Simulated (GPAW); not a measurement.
# 1T-BiTeI monolayer: work function by functional and basis, part 2 of 2

Wanted: work functions and dipole of 1T-BiTeI monolayer, with the cost of each level. Where a layer proves gapped, the work function hangs on where the smearing puts the Fermi level, and the band edges take its place.

GPAW 26.7.0; GPAW, PAW setups; layer in a repeated cell with vacuum, relaxation of atoms and in-plane cell (the session's first sound run).

So far, upper work function (eV): step 3 (plane waves, PBE) 4.85; step 4 (RPBE) 4.73; step 5 (LDA) 5.13; step 6 (GPAW, PAW setups) 5.03; step 7 (revPBE) 4.74.

**8. Self-consistent run: xc = "vdW-DF2"**

Level of this step: GPAW, PAW setups; slab in vacuum (GPAW).

The same geometry under vdW-DF2, to see how far the functional moves the levels against the vacuum (the van der Waals functionals take revPBE setups).

Input file run.py:

```python
import json
import numpy as np
from ase import Atoms
from gpaw import GPAW, PW

slab = Atoms(
    ['I', 'Bi', 'Te'],
    positions=[
        [2.20931, 1.27554, 9.00000],
        [0.00000, 0.00000, 11.06936],
        [-0.00000, 2.55109, 12.77241]],
    cell=[[4.41861, -0.0, 0.0], [-2.2093, 3.82663, 0.0], [0.0, 0.0, 21.7724]],
    pbc=[True, True, False])

slab.calc = GPAW(mode=PW(400), xc='vdW-DF2', kpts={'size': (9, 9, 1), 'gamma': True},
                 occupations={'name': 'fermi-dirac', 'width': 0.05}, nbands='160%',
                 convergence={'density': 1e-05}, maxiter=200,
                 poissonsolver={'dipolelayer': 'xy'},
                 symmetry={'tolerance': 1e-3}, txt='slab.txt')
result = {}
energy = slab.get_potential_energy()
fermi = slab.calc.get_fermi_level()
v = slab.calc.get_electrostatic_potential().mean((0, 1)) - fermi
n = slab.calc.get_pseudo_density().mean((0, 1))
L = slab.cell[2, 2]
z = np.arange(len(v)) * L / len(v)
low, high = slab.positions[:, 2].min(), slab.positions[:, 2].max()
below, above = np.interp([low - 6.8, high + 6.8], z, v)
slopes = [np.interp(x, z, np.gradient(v, z)) for x in (low - 6.8, high + 6.8)]
eps = np.array([[slab.calc.get_eigenvalues(k, s) for k in range(len(slab.calc.get_ibz_k_points()))]
                for s in range(slab.calc.get_number_of_spins())]) - fermi
top, bottom = eps[eps < 0].max(), eps[eps > 0].min()
dipole = slab.get_dipole_moment()[2]
print(f'energy {energy:.4f} eV, Fermi level {fermi:.4f} eV, dipole {dipole:.5f} e A')
print(f'potential 6.8 A off the faces, from the Fermi level: lower {below:.4f} eV, upper {above:.4f} eV')
print(f'slope of the potential there: lower {slopes[0]:.5f}, upper {slopes[1]:.5f} eV/A')
print(f'nearest levels on the mesh: {top:.4f} and {bottom:.4f} eV')
print('magnetic moment', round(slab.get_magnetic_moment(), 3))
result.update(energy=energy, fermi=fermi, dipole=dipole, below=below, above=above, slopes=slopes, edges=[top, bottom],
              z=z.tolist(), v=v.tolist(), n=n.tolist(), positions=slab.positions.tolist(),
              forces=slab.get_forces(apply_constraint=False).tolist(), moments=slab.get_magnetic_moments().tolist())
json.dump(result, open('result.json', 'w'))
```

Launch:

```bash
$ OMP_NUM_THREADS=1 OPENBLAS_NUM_THREADS=1 python run.py
```

The log of the run:

```text
energy -388.7328 eV, Fermi level -2.2513 eV, dipole 0.03496 e A
potential 6.8 A off the faces, from the Fermi level: lower 5.5389 eV, upper 5.1629 eV
slope of the potential there: lower 0.00003, upper 0.00005 eV/A
nearest levels on the mesh: -0.8028 and 0.6967 eV
magnetic moment 0.0
```

Wall time 55 s (1 thread of Arm Neoverse V1, shared host); peak memory 0.48 GiB.

Numbers from this step:

```yaml
dipole_along_the_normal: 0.03496 e·Å
levels_nearest_the_fermi_level_on_the_mesh: -0.8028, 0.6967 eV from the Fermi level
upper_work_function: 5.163 eV
lower_work_function: 5.539 eV
upper_ionisation_energy: 5.966 eV
```

Table of electrostatic potential energy of an electron (without an applied field's), less the Fermi level, planar mean by z:

| z (Å) | electrostatic potential energy of an electron (without an applied field's), less the Fermi level, planar mean (eV) |
| --- | --- |
| 0 | 5.35 |
| 1 | 5.54 |
| 2 | 5.54 |
| 3 | 5.54 |
| 4 | 5.54 |
| 5 | 5.54 |
| 6 | 5.53 |
| 7 | 5.39 |
| 8 | 2.98 |
| 9 | -11.9 |
| 10 | -0.551 |
| 11 | -12.8 |
| 12 | -3.97 |
| 13 | -9.65 |
| 14 | 3.61 |
| 15 | 5.05 |
| 16 | 5.15 |
| 17 | 5.16 |
| 18 | 5.16 |
| 19 | 5.16 |
| 20 | 5.16 |
| 21 | 5.16 |

The highest filled level lies 0.803 eV under the Fermi level, so the ionisation energy from the upper face is 5.163 + 0.803 = 5.966 eV, against 5.657 eV in the base run.

**9. Real-space grid: mode = "fd"**

A real-space grid is a second complete basis, so it checks the plane-wave result.

run.py: that of step 8 with these lines changed.

```diff
@@ -3,3 +3,3 @@
 from ase import Atoms
-from gpaw import GPAW, PW
+from gpaw import GPAW
 
@@ -14,3 +14,3 @@
 
-slab.calc = GPAW(mode=PW(400), xc='vdW-DF2', kpts={'size': (9, 9, 1), 'gamma': True},
+slab.calc = GPAW(mode='fd', h=0.18, xc='PBE', kpts={'size': (9, 9, 1), 'gamma': True},
                  occupations={'name': 'fermi-dirac', 'width': 0.05}, nbands='160%',
```

The log of the run:

```text
energy -10.4764 eV, Fermi level -5.0301 eV, dipole 0.03444 e A
potential 6.8 A off the faces, from the Fermi level: lower 5.2142 eV, upper 4.8460 eV
slope of the potential there: lower -0.00000, upper 0.00000 eV/A
nearest levels on the mesh: -0.8111 and 0.7008 eV
magnetic moment 0.0
```

Wall time 1.7 min (1 thread); peak memory 0.55 GiB.

Numbers from this step:

| Item | Value |
| --- | --- |
| dipole along the normal | 0.03444 e·Å |
| levels nearest the Fermi level on the mesh | -0.8111, 0.7008 eV from the Fermi level |
| upper work function | 4.846 eV |
| lower work function | 5.214 eV |
| upper ionisation energy | 5.657 eV |

The highest filled level lies 0.811 eV under the Fermi level, so the ionisation energy from the upper face is 4.846 + 0.811 = 5.657 eV, against 5.657 eV in the base run.

**10. Atomic orbitals: mode = "lcao"**

Atom-centred orbitals end a few angstrom from the surface, which tests how much the density's tail matters.

run.py: that of step 9 with these lines changed.

```diff
@@ -14,4 +14,4 @@
 
-slab.calc = GPAW(mode='fd', h=0.18, xc='PBE', kpts={'size': (9, 9, 1), 'gamma': True},
-                 occupations={'name': 'fermi-dirac', 'width': 0.05}, nbands='160%',
+slab.calc = GPAW(mode='lcao', basis='dzp', h=0.18, xc='PBE', kpts={'size': (9, 9, 1), 'gamma': True},
+                 occupations={'name': 'fermi-dirac', 'width': 0.05}, nbands='120%',
                  convergence={'density': 1e-05}, maxiter=200,
```

The log of the run:

```text
energy -8.8378 eV, Fermi level -4.8235 eV, dipole 0.03087 e A
potential 6.8 A off the faces, from the Fermi level: lower 4.9886 eV, upper 4.6585 eV
slope of the potential there: lower -0.00000, upper -0.00000 eV/A
nearest levels on the mesh: -0.8444 and 0.7300 eV
magnetic moment 0.0
```

Elapsed: 18 s, on 1 thread; peak memory 0.3 GiB.

Numbers from this step:

```yaml
dipole_along_the_normal: 0.03087 e·Å
levels_nearest_the_fermi_level_on_the_mesh: -0.8444, 0.7300 eV from the Fermi level
upper_work_function: 4.659 eV
lower_work_function: 4.989 eV
upper_ionisation_energy: 5.503 eV
```

The highest filled level lies 0.844 eV under the Fermi level, so the ionisation energy from the upper face is 4.659 + 0.844 = 5.503 eV, against 5.657 eV in the base run.

**11. The ladder**

Times are for 1 thread of Arm Neoverse V1, shared host. Results by setting:

| no. | run | upper ionisation energy (eV) | time | memory (GiB) |
| --- | --- | --- | --- | --- |
| 1 | pw | 5.657 | 40 s | 0.25 |
| 2 | RPBE | 5.577 | 42 s | 0.25 |
| 3 | LDA | 5.884 | 40 s | 0.24 |
| 4 | optPBE vdW | 5.851 | 57 s | 0.48 |
| 5 | revPBE | 5.575 | 41 s | 0.25 |
| 6 | vdW DF2 | 5.966 | 55 s | 0.48 |
| 7 | fd | 5.657 | 1.7 min | 0.55 |
| 8 | lcao | 5.503 | 18 s | 0.3 |

**12. Side by side**

Results and costs are gathered.

This step: comparison of work functions, dipole and cost (GPAW 26.7.0).

Ladder, by row:

| step | code | work function, upper (eV) | work function, lower (eV) | dipole (e Å) | wall time (s) | peak memory (GiB) | threads |
| --- | --- | --- | --- | --- | --- | --- | --- |
| pw | GPAW | 4.846 | 5.214 | 0.03429 | 40.49 | 0.25 | 1 |
| RPBE | GPAW | 4.733 | 5.105 | 0.03463 | 42 | 0.25 | 1 |
| LDA | GPAW | 5.126 | 5.504 | 0.03509 | 40.3 | 0.24 | 1 |
| optPBE-vdW | GPAW | 5.028 | 5.398 | 0.03439 | 56.58 | 0.48 | 1 |
| revPBE | GPAW | 4.737 | 5.108 | 0.03445 | 40.89 | 0.25 | 1 |
| vdW-DF2 | GPAW | 5.163 | 5.539 | 0.03496 | 54.68 | 0.48 | 1 |
| fd | GPAW | 4.846 | 5.214 | 0.03444 | 103.9 | 0.55 | 1 |
| lcao | GPAW | 4.659 | 4.989 | 0.03087 | 18.2 | 0.3 | 1 |

**13. Outcome**

```yaml
work_function_upper_and_lower_face_fermi_level_placed_in_the_gap_by_the_smearing: 4.846 and 5.214 eV
ionisation_energy_from_the_upper_face_highest_filled_level_on_the_mesh: 5.66 eV
electron_affinity_from_the_upper_face_lowest_empty_kohn_sham_level_on_the_mesh: 4.14 eV
dipole_along_the_normal: 0.0343 e Å
```

What this shows: With plane waves and PBE the ionisation energy from the upper face is 5.66 eV and the Kohn-Sham electron affinity 4.14 eV. The two faces differ by 0.37 eV, the step that the slab's dipole makes (e p/(ε0 A) gives 0.37 eV), so the dipole layer is needed. The levels nearest the Fermi level on the mesh lie 1.51 eV apart, so the slab is gapped there: the smearing puts the Fermi level inside the gap, and from either face the ionisation energy is the work function plus 0.81 eV. Both are Kohn-Sham levels on the mesh, and semilocal gaps are too small, so the affinity tends to come out too large and the ionisation energy too small. Work functions of a gapped slab move with the place of the Fermi level in the gap; over the runs without a planted fault the highest filled level on the mesh lies 5.50 (lcao) to 5.97 eV (vdW-DF2) under the upper vacuum level. With elements this heavy, spin-orbit coupling can move band edges by tenths of an eV. The relaxation of atoms and cell ran in a fully periodic cell without the dipole layer, so the atoms of this polar layer felt a small spurious field. The layer's cell and atoms come from the relaxation; spin-orbit coupling and temperature are left out.

[Logs are printed without paths, hosts, clocks, repeated set-up lines and the standing remarks that a program may print on its own settings, such as how far it seeks lower states.]

[Hosts, paths, dates, database ids (printed as entryN), source tags and the programs' standing remarks are cut or masked in the printed files.]
